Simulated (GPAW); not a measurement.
# A B chain with one bond drawn out by 1.4 Å: converging a transmission

Aim: the cheapest settings that leave the conductance of a B chain with one bond drawn out by 1.4 Å unchanged.

Method: GPAW LCAO, PAW setups; Landauer transmission from Green's functions with principal layers (ASE), zero bias, in GPAW 26.7.0.

### Step 1. The starting structure

The cell holds 12 atoms: 12 B. Cell: a = 9.000 Å, b = 9.000 Å, c = 20.000 Å, α = 90.0°, β = 90.0°, γ = 90.0°. Regions: left lead, 6 atoms (6 B); right lead, 6 atoms (6 B). Vacuum lies along a and b. The structure is stacked along c, and the current runs across the ab planes.

### Step 2. Base settings

All settings start at ordinary values; they are then varied in turn, with meshes following the cell where its length changes.

Input file run.py:

```python
import json
import numpy as np
from ase import Atoms
from ase.transport.calculators import TransportCalculator
from gpaw import GPAW, FermiDirac
from gpaw.lcao.tools import get_lcao_hamiltonian
from scipy.linalg import eigh

# The junction with lead layers at both ends, along the third cell vector
device = Atoms(
    ['B', 'B', 'B', 'B', 'B', 'B', 'B', 'B', 'B', 'B', 'B', 'B'],
    positions=[
        [4.50000, 4.50000, 0.77500],
        [4.50000, 4.50000, 2.32500],
        [4.50000, 4.50000, 3.87500],
        [4.50000, 4.50000, 5.42500],
        [4.50000, 4.50000, 6.97500],
        [4.50000, 4.50000, 8.52500],
        [4.50000, 4.50000, 11.47500],
        [4.50000, 4.50000, 13.02500],
        [4.50000, 4.50000, 14.57500],
        [4.50000, 4.50000, 16.12500],
        [4.50000, 4.50000, 17.67500],
        [4.50000, 4.50000, 19.22500]],
    cell=[[9.0, 0.0, 0.0], [0.0, 9.0, 0.0], [0.0, 0.0, 20.0]],
    pbc=True)

# One principal layer of the lead: the first 4 atoms of the device
lead = Atoms(
    ['B', 'B', 'B', 'B'],
    positions=[
        [4.50000, 4.50000, 0.77500],
        [4.50000, 4.50000, 2.32500],
        [4.50000, 4.50000, 3.87500],
        [4.50000, 4.50000, 5.42500]],
    cell=[[9.0, 0.0, 0.0], [0.0, 9.0, 0.0], [0.0, 0.0, 6.2]],
    pbc=True)

settings = dict(mode='lcao', basis='szp(dzp)', xc='LDA', h=0.2,
                occupations=FermiDirac(0.1), maxiter=250,
                mixer=dict(beta=0.1, nmaxold=8, weight=100.0),
                convergence=dict(density=0.0001))
energies = np.arange(-2, 2 + 1e-9, 0.05)
eta = 0.0001
n1, n2 = 1, 1
# k and -k transmit alike, so half of the mesh across the current serves
mesh = [(i, j) for i in range(n1) for j in range(n2) if (i, j) <= (-i % n1, -j % n2)]
weights = np.array([1 if (i, j) == (-i % n1, -j % n2) else 2 for i, j in mesh]) / (n1 * n2)

# [... helper functions left out ...]
fermi_lead = ground_state(lead, (1, 1, 18), 'lead.txt')
fermi_device = ground_state(device, (1, 1, 4), 'device.txt')
# [... loop over the mesh left out, but for ...]
        # Shift the lead onto the potential of the device's first layer
        shift = ((H[:, 0, 0] - H0[:, 0, 0]) / S0[0, 0]).real.mean()
# [...]
kT = 8.617333e-5 * 200
bias = [0.1, 0.2, 0.5, 1.0, 1.5, 2.0]
# [... integrals and printing left out ...]
```

The run is started by

```console
$ OMP_NUM_THREADS=1 OPENBLAS_NUM_THREADS=1 python run.py
```

Output:

```text
basis functions: device 108, principal layer 36
Fermi level: lead -6.3936 eV, device -6.2645 eV; lead shifted by 0.0466 eV
largest coupling past the next layer 9.57e-05 eV, largest misfit of the first layer 0.144 eV
  E-E_F (eV)   T (one spin)  [channel counts left out]
    -2.000    1.9311e-17
    -1.950    1.2768e-17
    -1.900    8.1879e-18
    -1.850    4.9482e-18
    -1.800    2.6744e-18
    -1.750    1.2338e-18
    -1.700    1.0201e-18
    -1.650    5.3579e-18
    -1.600    7.7893e-17
    -1.550    2.7188e-16
    -1.500    3.8919e-17
    -1.450    2.9387e-17
    -1.400    4.3288e-17
    -1.350    8.7688e-17
    -1.300    2.0504e-16
    -1.250    5.2123e-16
[...]
1.650    1.2843e-01
     1.700    1.2964e-01
     1.750    1.3082e-01
     1.800    1.3198e-01
     1.850    1.3312e-01
     1.900    1.3423e-01
     1.950    1.3531e-01
     2.000    1.3637e-01
conductance at 200 K: 0.2806 G0 a cell; thermopower 4.674 uV/K
current from the zero-bias T(E) at 0.1 V: 2.1681 uA
current from the zero-bias T(E) at 0.2 V: 4.2997 uA
current from the zero-bias T(E) at 0.5 V: 10.096 uA
current from the zero-bias T(E) at 1.0 V: 16.468 uA
current from the zero-bias T(E) at 1.5 V: 20.43 uA
current from the zero-bias T(E) at 2.0 V: 22.897 uA
```

The job ended after 22 s (1 thread of AMD EPYC 7R43, shared host; peak memory 0.64 GiB).

This step gave:

| Item | Value |
| --- | --- |
| conductance | 0.2806 G₀ |
| thermopower | 4.674 μV/K |
| largest coupling past the next principal layer | 9.57e-5 eV |
| largest misfit of the first principal layer | 0.1444 eV |
| shift that aligns the lead | 0.04664 eV |
| basis functions of the junction | 108 |
| basis functions of a principal layer | 36 |
| transmission at the Fermi level (one spin) | 0.2819 |

One spin. The transmission, zone mean by energy, zero at the Fermi level:

| energy (eV) | transmission, zone mean |
| --- | --- |
| -2.00 | 0 |
| -1.85 | 0 |
| -1.70 | 0 |
| -1.60 | 0 |
| -1.45 | 0 |
| -1.30 | 0 |
| -1.15 | 0 |
| -1.05 | 0 |
| -0.90 | 7.7e-12 |
| -0.75 | 0.234 |
| -0.60 | 0.0601 |
| -0.50 | 0.0888 |
| -0.35 | 0.177 |
| -0.20 | 0.275 |
| -0.10 | 0.298 |
| -0.05 | 0.294 |
| 0.00 | 0.282 |
| 0.05 | 0.266 |
| 0.20 | 0.212 |
| 0.35 | 0.169 |
| 0.50 | 0.143 |
| 0.60 | 0.132 |
| 0.75 | 0.122 |
| 0.90 | 0.118 |
| 1.05 | 0.117 |
| 1.15 | 0.118 |
| 1.30 | 0.120 |
| 1.45 | 0.124 |
| 1.60 | 0.127 |
| 1.70 | 0.130 |
| 1.85 | 0.133 |
| 2.00 | 0.136 |

Not self-consistent under bias; the bias window is split evenly. The current through one cell, from the zero-bias transmission by bias:

| bias (V) | current through one cell, from the zero-bias transmission (μA) |
| --- | --- |
| 0.100 | 2.17 |
| 0.200 | 4.30 |
| 0.500 | 10.1 |
| 1.000 | 16.5 |
| 1.500 | 20.4 |
| 2.000 | 22.9 |

Couplings past the next layer reach 9.6e-5 eV, small enough to drop; the matrix elements of the cell's first layer differ from the bulk lead's by up to 0.14 eV. That layer keeps its own values in the calculation, and only beyond it is the lead taken as perfect. The Fermi levels of lead and junction count from different zeros of potential, one for each periodic cell; with both set to zero, the small remaining shift is what aligns them. By hand: G = 0.2806 × 77.48 μS = 21.7 μS, a resistance of 46.0 kΩ; at 0.1 V a linear junction would pass 2.17 μA, and the integral over the bias window gives 2.17 μA. Mott's formula, S = -(π²/3)(k_B²T/e) d ln T/dE, has the prefactor 4.89 μV/K·eV at 200 K; T = 0.2935 at -0.05 eV and 0.2658 at 0.05 eV give a slope of -0.994 per eV and S = 4.86 μV/K, beside 4.67 μV/K from the thermal integral, which interpolates the same grid.

### Step 3. Varying the periods in a principal layer

A principal layer must be long enough that orbitals couple only to the neighbouring layers.

Edit run.py of step 2 so:

```diff
@@ -27,11 +27,9 @@
 
-# One principal layer of the lead: the first 4 atoms of the device
+# One principal layer of the lead: the first 2 atoms of the device
 lead = Atoms(
-    ['B', 'B', 'B', 'B'],
+    ['B', 'B'],
     positions=[
         [4.50000, 4.50000, 0.77500],
-        [4.50000, 4.50000, 2.32500],
-        [4.50000, 4.50000, 3.87500],
-        [4.50000, 4.50000, 5.42500]],
-    cell=[[9.0, 0.0, 0.0], [0.0, 9.0, 0.0], [0.0, 0.0, 6.2]],
+        [4.50000, 4.50000, 2.32500]],
+    cell=[[9.0, 0.0, 0.0], [0.0, 9.0, 0.0], [0.0, 0.0, 3.1]],
     pbc=True)
@@ -50,3 +48,3 @@
 # [... helper functions left out ...]
-fermi_lead = ground_state(lead, (1, 1, 18), 'lead.txt')
+fermi_lead = ground_state(lead, (1, 1, 36), 'lead.txt')
 fermi_device = ground_state(device, (1, 1, 4), 'device.txt')
```

Output:

```text
basis functions: device 108, principal layer 18
Fermi level: lead -6.3936 eV, device -6.2645 eV; lead shifted by 0.0466 eV
largest coupling past the next layer 4.42e-01 eV, largest misfit of the first layer 0.116 eV
  E-E_F (eV)   T (one spin)  [channel counts left out]
    -2.000    2.1155e-16
    -1.950    5.2243e-16
    -1.900    1.0091e-15
    -1.850    1.7823e-15
    -1.800    3.1073e-15
    -1.750    5.6853e-15
    -1.700    1.1835e-14
    -1.650    3.3276e-14
    -1.600    2.5224e-13
    -1.550    5.3729e-13
    -1.500    4.6553e-14
    -1.450    1.6230e-14
    -1.400    8.2385e-15
    -1.350    5.0220e-15
    -1.300    3.4646e-15
    -1.250    2.7315e-15
[...]
1.650    1.1550e-01
     1.700    1.1630e-01
     1.750    1.1720e-01
     1.800    1.1818e-01
     1.850    1.1928e-01
     1.900    1.2049e-01
     1.950    1.2185e-01
     2.000    1.2337e-01
conductance at 200 K: 0.28258 G0 a cell; thermopower 3.499 uV/K
current from the zero-bias T(E) at 0.1 V: 2.1825 uA
current from the zero-bias T(E) at 0.2 V: 4.3236 uA
current from the zero-bias T(E) at 0.5 V: 10.101 uA
current from the zero-bias T(E) at 1.0 V: 16.452 uA
current from the zero-bias T(E) at 1.5 V: 20.188 uA
current from the zero-bias T(E) at 2.0 V: 22.494 uA
```

Elapsed: 21 s, on 1 thread; peak memory 0.62 GiB.

Numbers from this step:

- conductance: 0.2826 G₀
- thermopower: 3.499 μV/K
- largest coupling past the next principal layer: 0.4416 eV
- largest misfit of the first principal layer: 0.1158 eV
- basis functions of a principal layer: 18
- transmission at the Fermi level (one spin): 0.2841

One spin. Table of transmission, zone mean by energy, zero at the Fermi level:

| energy (eV) | transmission, zone mean |
| --- | --- |
| -2.00 | 0 |
| -1.90 | 0 |
| -1.80 | 0 |
| -1.70 | 0 |
| -1.55 | 0 |
| -1.45 | 0 |
| -1.35 | 0 |
| -1.25 | 0 |
| -1.15 | 0 |
| -1.05 | 0 |
| -0.90 | 3.9e-12 |
| -0.80 | 1.1e-9 |
| -0.70 | 0.0896 |
| -0.60 | 0.0611 |
| -0.50 | 0.0851 |
| -0.40 | 0.134 |
| -0.25 | 0.234 |
| -0.15 | 0.283 |
| -0.10 | 0.292 |
| -0.05 | 0.292 |
| 0.00 | 0.284 |
| 0.05 | 0.271 |
| 0.15 | 0.238 |
| 0.25 | 0.205 |
| 0.40 | 0.167 |
| 0.50 | 0.150 |
| 0.60 | 0.137 |
| 0.70 | 0.128 |
| 0.80 | 0.121 |
| 0.90 | 0.117 |
| 1.05 | 0.114 |
| 1.15 | 0.113 |
| 1.25 | 0.112 |
| 1.35 | 0.112 |
| 1.45 | 0.113 |
| 1.55 | 0.114 |
| 1.70 | 0.116 |
| 1.80 | 0.118 |
| 1.90 | 0.120 |
| 2.00 | 0.123 |

Not self-consistent under bias; the bias window is split evenly. The current through one cell, from the zero-bias transmission by bias:

| bias (V) | current through one cell, from the zero-bias transmission (μA) |
| --- | --- |
| 0.100 | 2.18 |
| 0.200 | 4.32 |
| 0.500 | 10.1 |
| 1.000 | 16.5 |
| 1.500 | 20.2 |
| 2.000 | 22.5 |

The conductance, 0.283 G₀, lies 0.7 % above that of the base run. Couplings past the next layer reach 0.44 eV, too large to drop without error; the matrix elements of the cell's first layer differ from the bulk lead's by up to 0.12 eV. That layer keeps its own values in the calculation, and only beyond it is the lead taken as perfect.

### Step 4. Periods in a principal layer

Edit run.py of step 3 so:

```diff
@@ -27,9 +27,10 @@
 
-# One principal layer of the lead: the first 2 atoms of the device
+# One principal layer of the lead: the first 3 atoms of the device
 lead = Atoms(
-    ['B', 'B'],
+    ['B', 'B', 'B'],
     positions=[
         [4.50000, 4.50000, 0.77500],
-        [4.50000, 4.50000, 2.32500]],
-    cell=[[9.0, 0.0, 0.0], [0.0, 9.0, 0.0], [0.0, 0.0, 3.1]],
+        [4.50000, 4.50000, 2.32500],
+        [4.50000, 4.50000, 3.87500]],
+    cell=[[9.0, 0.0, 0.0], [0.0, 9.0, 0.0], [0.0, 0.0, 4.65]],
     pbc=True)
@@ -48,3 +49,3 @@
 # [... helper functions left out ...]
-fermi_lead = ground_state(lead, (1, 1, 36), 'lead.txt')
+fermi_lead = ground_state(lead, (1, 1, 24), 'lead.txt')
 fermi_device = ground_state(device, (1, 1, 4), 'device.txt')
```

Output:

```text
basis functions: device 108, principal layer 27
Fermi level: lead -6.3936 eV, device -6.2645 eV; lead shifted by 0.0466 eV
largest coupling past the next layer 2.83e-02 eV, largest misfit of the first layer 0.144 eV
  E-E_F (eV)   T (one spin)  [channel counts left out]
    -2.000    5.8462e-18
    -1.950    3.3852e-18
    -1.900    1.8100e-18
    -1.850    8.4459e-19
    -1.800    3.5892e-19
    -1.750    3.9848e-19
    -1.700    1.4583e-18
    -1.650    6.4864e-18
    -1.600    6.4798e-17
    -1.550    1.7711e-16
    -1.500    2.4603e-17
    -1.450    2.2056e-17
    -1.400    3.7986e-17
    -1.350    8.2581e-17
    -1.300    1.9812e-16
    -1.250    5.0822e-16
[...]
1.650    1.2824e-01
     1.700    1.2946e-01
     1.750    1.3066e-01
     1.800    1.3183e-01
     1.850    1.3298e-01
     1.900    1.3411e-01
     1.950    1.3521e-01
     2.000    1.3628e-01
conductance at 200 K: 0.27982 G0 a cell; thermopower 4.689 uV/K
current from the zero-bias T(E) at 0.1 V: 2.1621 uA
current from the zero-bias T(E) at 0.2 V: 4.2881 uA
current from the zero-bias T(E) at 0.5 V: 10.073 uA
current from the zero-bias T(E) at 1.0 V: 16.446 uA
current from the zero-bias T(E) at 1.5 V: 20.424 uA
current from the zero-bias T(E) at 2.0 V: 22.881 uA
```

It took 22 s on 1 thread; peak memory 0.63 GiB.

This step gave:

```yaml
conductance: 0.2798 G₀
thermopower: 4.689 μV/K
largest_coupling_past_the_next_principal_layer: 0.02832 eV
largest_misfit_of_the_first_principal_layer: 0.1444 eV
basis_functions_of_a_principal_layer: 27
transmission_at_the_fermi_level_one_spin: 0.2811
```

One spin. The transmission, zone mean by energy, zero at the Fermi level:

| energy (eV) | transmission, zone mean |
| --- | --- |
| -2.000 | 0 |
| -1.800 | 0 |
| -1.600 | 0 |
| -1.400 | 0 |
| -1.200 | 0 |
| -1.000 | 0 |
| -0.800 | 5.0e-9 |
| -0.750 | 0.246 |
| -0.600 | 0.0602 |
| -0.400 | 0.143 |
| -0.200 | 0.275 |
| -0.100 | 0.297 |
| 0.000 | 0.281 |
| 0.200 | 0.211 |
| 0.400 | 0.159 |
| 0.600 | 0.133 |
| 0.800 | 0.119 |
| 1.000 | 0.116 |
| 1.200 | 0.118 |
| 1.400 | 0.122 |
| 1.600 | 0.127 |
| 1.800 | 0.132 |
| 2.000 | 0.136 |

Not self-consistent under bias; the bias window is split evenly. Table of current through one cell, from the zero-bias transmission by bias:

| bias (V) | current through one cell, from the zero-bias transmission (μA) |
| --- | --- |
| 0.100 | 2.16 |
| 0.200 | 4.29 |
| 0.500 | 10.1 |
| 1.000 | 16.4 |
| 1.500 | 20.4 |
| 2.000 | 22.9 |

The conductance, 0.280 G₀, lies 0.3 % below that of the base run. Couplings past the next layer reach 0.028 eV, too large to drop without error; the matrix elements of the cell's first layer differ from the bulk lead's by up to 0.14 eV. That layer keeps its own values in the calculation, and only beyond it is the lead taken as perfect.

### Step 5. Periods in a principal layer

Edit run.py of step 4 so:

```diff
@@ -27,5 +27,5 @@
 
-# One principal layer of the lead: the first 3 atoms of the device
+# One principal layer of the lead: the first 5 atoms of the device
 lead = Atoms(
-    ['B', 'B', 'B'],
+    ['B', 'B', 'B', 'B', 'B'],
     positions=[
@@ -33,4 +33,6 @@
         [4.50000, 4.50000, 2.32500],
-        [4.50000, 4.50000, 3.87500]],
-    cell=[[9.0, 0.0, 0.0], [0.0, 9.0, 0.0], [0.0, 0.0, 4.65]],
+        [4.50000, 4.50000, 3.87500],
+        [4.50000, 4.50000, 5.42500],
+        [4.50000, 4.50000, 6.97500]],
+    cell=[[9.0, 0.0, 0.0], [0.0, 9.0, 0.0], [0.0, 0.0, 7.75]],
     pbc=True)
@@ -49,3 +51,3 @@
 # [... helper functions left out ...]
-fermi_lead = ground_state(lead, (1, 1, 24), 'lead.txt')
+fermi_lead = ground_state(lead, (1, 1, 15), 'lead.txt')
 fermi_device = ground_state(device, (1, 1, 4), 'device.txt')
```

Output:

```text
basis functions: device 108, principal layer 45
Fermi level: lead -6.3936 eV, device -6.2645 eV; lead shifted by 0.0467 eV
largest coupling past the next layer 2.13e-09 eV, largest misfit of the first layer 0.318 eV
  E-E_F (eV)   T (one spin)  [channel counts left out]
    -2.000    1.9149e-17
    -1.950    1.2644e-17
    -1.900    8.0929e-18
[...]
1.950    1.3531e-01
     2.000    1.3637e-01
conductance at 200 K: 0.2806 G0 a cell; thermopower 4.675 uV/K
current from the zero-bias T(E) at 0.1 V: 2.1681 uA
current from the zero-bias T(E) at 0.2 V: 4.2997 uA
current from the zero-bias T(E) at 0.5 V: 10.096 uA
current from the zero-bias T(E) at 1.0 V: 16.468 uA
current from the zero-bias T(E) at 1.5 V: 20.43 uA
current from the zero-bias T(E) at 2.0 V: 22.897 uA
```

Run time: 23 s. Hardware: 1 thread; peak memory 0.65 GiB.

The conductance equals that of the base run to 0.2 %. Couplings past the next layer reach 2.1e-9 eV, small enough to drop; the matrix elements of the cell's first layer differ from the bulk lead's by up to 0.32 eV. That layer keeps its own values in the calculation, and only beyond it is the lead taken as perfect.

### Step 6. Convergence in the periods in a principal layer

The runs and the base run on one axis.

This step: convergence of the conductance (GPAW 26.7.0).

The conductance by periods in a principal layer:

| periods in a principal layer | conductance (G₀) |
| --- | --- |
| 2.00 | 0.283 |
| 3.00 | 0.280 |
| 4.00 | 0.281 |
| 5.00 | 0.281 |

### Step 7. Grid spacing: h = 0.3

The real-space grid carries density and potential; a coarse one breaks translation symmetry along the lead and scatters electrons that should pass.

This step: GPAW LCAO, PAW setups; Landauer transmission from Green's functions with principal layers (ASE), zero bias (GPAW 26.7.0).

Edit run.py of step 5 so:

```diff
@@ -27,5 +27,5 @@
 
-# One principal layer of the lead: the first 5 atoms of the device
+# One principal layer of the lead: the first 4 atoms of the device
 lead = Atoms(
-    ['B', 'B', 'B', 'B', 'B'],
+    ['B', 'B', 'B', 'B'],
     positions=[
@@ -34,8 +34,7 @@
         [4.50000, 4.50000, 3.87500],
-        [4.50000, 4.50000, 5.42500],
-        [4.50000, 4.50000, 6.97500]],
-    cell=[[9.0, 0.0, 0.0], [0.0, 9.0, 0.0], [0.0, 0.0, 7.75]],
+        [4.50000, 4.50000, 5.42500]],
+    cell=[[9.0, 0.0, 0.0], [0.0, 9.0, 0.0], [0.0, 0.0, 6.2]],
     pbc=True)
 
-settings = dict(mode='lcao', basis='szp(dzp)', xc='LDA', h=0.2,
+settings = dict(mode='lcao', basis='szp(dzp)', xc='LDA', h=0.3,
                 occupations=FermiDirac(0.1), maxiter=250,
@@ -51,3 +50,3 @@
 # [... helper functions left out ...]
-fermi_lead = ground_state(lead, (1, 1, 15), 'lead.txt')
+fermi_lead = ground_state(lead, (1, 1, 18), 'lead.txt')
 fermi_device = ground_state(device, (1, 1, 4), 'device.txt')
```

Output:

```text
basis functions: device 108, principal layer 36
Fermi level: lead -6.4037 eV, device -6.2781 eV; lead shifted by 0.0479 eV
largest coupling past the next layer 1.02e-04 eV, largest misfit of the first layer 0.145 eV
  E-E_F (eV)   T (one spin)  [channel counts left out]
    -2.000    2.9831e-17
    -1.950    2.0723e-17
    -1.900    1.4332e-17
    -1.850    9.7693e-18
    -1.800    6.4505e-18
    -1.750    4.0023e-18
    -1.700    2.2427e-18
    -1.650    1.4741e-18
    -1.600    7.5524e-18
    -1.550    3.4086e-15
    -1.500    3.2962e-17
    -1.450    2.5441e-17
    -1.400    4.0061e-17
    -1.350    8.3414e-17
    -1.300    1.9659e-16
    -1.250    5.0045e-16
[...]
1.650    1.2797e-01
     1.700    1.2915e-01
     1.750    1.3031e-01
     1.800    1.3145e-01
     1.850    1.3257e-01
     1.900    1.3367e-01
     1.950    1.3474e-01
     2.000    1.3579e-01
conductance at 200 K: 0.27923 G0 a cell; thermopower 4.713 uV/K
current from the zero-bias T(E) at 0.1 V: 2.1575 uA
current from the zero-bias T(E) at 0.2 V: 4.2791 uA
current from the zero-bias T(E) at 0.5 V: 10.051 uA
current from the zero-bias T(E) at 1.0 V: 16.398 uA
current from the zero-bias T(E) at 1.5 V: 20.404 uA
current from the zero-bias T(E) at 2.0 V: 22.897 uA
```

Elapsed: 11 s, on 1 thread; peak memory 0.26 GiB.

Numbers from this step:

- conductance: 0.2792 G₀
- thermopower: 4.713 μV/K
- largest coupling past the next principal layer: 1.02e-4 eV
- largest misfit of the first principal layer: 0.1453 eV
- shift that aligns the lead: 0.04794 eV
- basis functions of a principal layer: 36
- transmission at the Fermi level (one spin): 0.2805

One spin. Table of transmission, zone mean by energy, zero at the Fermi level:

energy (eV), transmission, zone mean and a bar:
```
    -2.00      0.000 
    -1.85      0.000 
    -1.70      0.000 
    -1.60      0.000 
    -1.45      0.000 
    -1.30      0.000 
    -1.15      0.000 
    -1.05      0.000 
    -0.90      0.000 
    -0.75      0.289 #############################
    -0.60      0.060 ######
    -0.50      0.088 #########
    -0.35      0.177 ##################
    -0.20      0.274 ############################
    -0.10      0.297 ##############################
    -0.05      0.292 ##############################
     0.00      0.281 ############################
     0.05      0.264 ###########################
     0.20      0.210 #####################
     0.35      0.169 #################
     0.50      0.142 ##############
     0.60      0.131 #############
     0.75      0.122 ############
     0.90      0.117 ############
     1.05      0.117 ############
     1.15      0.118 ############
     1.30      0.120 ############
     1.45      0.123 ############
     1.60      0.127 #############
     1.70      0.129 #############
     1.85      0.133 #############
     2.00      0.136 ##############
```

Not self-consistent under bias; the bias window is split evenly. The current through one cell, from the zero-bias transmission by bias:

| bias (V) | current through one cell, from the zero-bias transmission (μA) |
| --- | --- |
| 0.100 | 2.16 |
| 0.200 | 4.28 |
| 0.500 | 10.1 |
| 1.000 | 16.4 |
| 1.500 | 20.4 |
| 2.000 | 22.9 |

The conductance, 0.279 G₀, lies 0.5 % below that of the base run.

[end of part 1 of 4]

[Logs are printed without paths, hosts, clocks, repeated set-up lines and the standing remarks that a program may print on its own settings, such as how far it seeks lower states.]

[Hosts, paths, dates, database ids (printed as entryN), source tags and the programs' standing remarks are cut or masked in the printed files.]
